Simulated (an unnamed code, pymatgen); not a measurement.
# An unknown phase: cell and symmetry from its lines

Radiation: neutrons of λ = 1.225 Å (absorption by B left out). One phase. Its formula is HfNbBP. Its calculated density is 8.89 g/cm³.

Calculated pattern (pymatgen): kinematic powder neutron diffraction, constant wavelength, bound coherent scattering lengths of natural elements, Lorentz factor 1/(sin² θ cos θ), nuclear scattering alone, no thermal factor. In this Laue class inequivalent planes fall at the same angle; a line is named by one strong member, which may differ between radiations. Listed are lines of intensity 2 or more between 5° and 65°.

```
2θ (°)   d (Å)      I
12.102  5.8106    2.5
25.302  2.7967    3.8
29.021  2.4445  100.0
31.547  2.2532    2.9
36.870  1.9369    2.2
37.537  1.9037    4.2
40.894  1.7533   47.3
42.112  1.7048   52.4
49.877  1.4527    9.1
51.955  1.3983   35.2
52.035  1.3963    5.3
57.192  1.2797    6.1
57.670  1.2700    2.0
60.148  1.2223   24.9
60.221  1.2209    5.2
63.613  1.1621    2.1
```

Q: What are the crystal system, the lattice parameters and the possible space groups?

The lines index on hexagonal axes, where 1/d² = 4(h² + hk + k²)/(3a²) + l²/c². Least squares over the listed lines gives 4/(3a²) = 0.114691 and 1/c² = 0.003291 Å⁻².

```
2θ (°)  1/d² obs     hkl  1/d² calc
12.102   0.02962     003    0.02962
25.302   0.12786     012    0.12785
29.021   0.16734     104    0.16734
31.547   0.19697     015    0.19696
36.870   0.26656     009    0.26656
37.537   0.27594     107    0.27594
40.894   0.32530     018    0.32531
42.112   0.34408     110    0.34407
49.877   0.47390  0 0 12    0.47389
51.955   0.51141     024    0.51142
52.035   0.51288  0 1 11    0.51289
57.192   0.61064     119    0.61063
57.670   0.62002     027    0.62002
60.148   0.66937     208    0.66938
60.221   0.67085  1 0 13    0.67085
63.613   0.74045  0 0 15    0.74045
```

Cell: a = 3.4096 Å, c = 17.4319 Å; volume 175.5 Å³.

All indices obey -h+k+l=3n, so the lattice is rhombohedrally centred (R). The space group sets no further condition on zones or rows. Absences alone leave R3, R-3, R32, R3m and R-3m; intensities must choose among them.

Z = ρV/(1.6605 M) = 8.89 × 175.5/(1.6605 × 313.18) = 3.00, so Z = 3.

The pattern was computed from this structure, HfNbBP, R3m (no. 160):

```csv
site,atom,x,y,z
3a,Hf,2/3,1/3,0.3242
3a,Nb,1/3,2/3,0.1771
3a,P,2/3,1/3,0.0876
3a,B,0,0,0.2483
```

A made-up structure: cell and coordinates come from a PBEsol relaxation of a made-up starting structure.

What the underlying runs cost (HfNbBP), all on 4 threads of Intel Xeon Platinum 8581C at 2.30GHz (Emerald Rapids), shared host:

| program | run | level | atoms | k-mesh | cutoff | wall time |
| --- | --- | --- | --- | --- | --- | --- |
| pymatgen | neutron powder pattern | – | – | – | – | 0.98 s |
| unnamed code | cell relaxation | PBEsol | 4 | 9×9×9 | 420 eV | 15 s |

[Logs are printed without paths, hosts, clocks, repeated set-up lines and the standing remarks that a program may print on its own settings, such as how far it seeks lower states.]

[A formula made up here can match a known compound.]
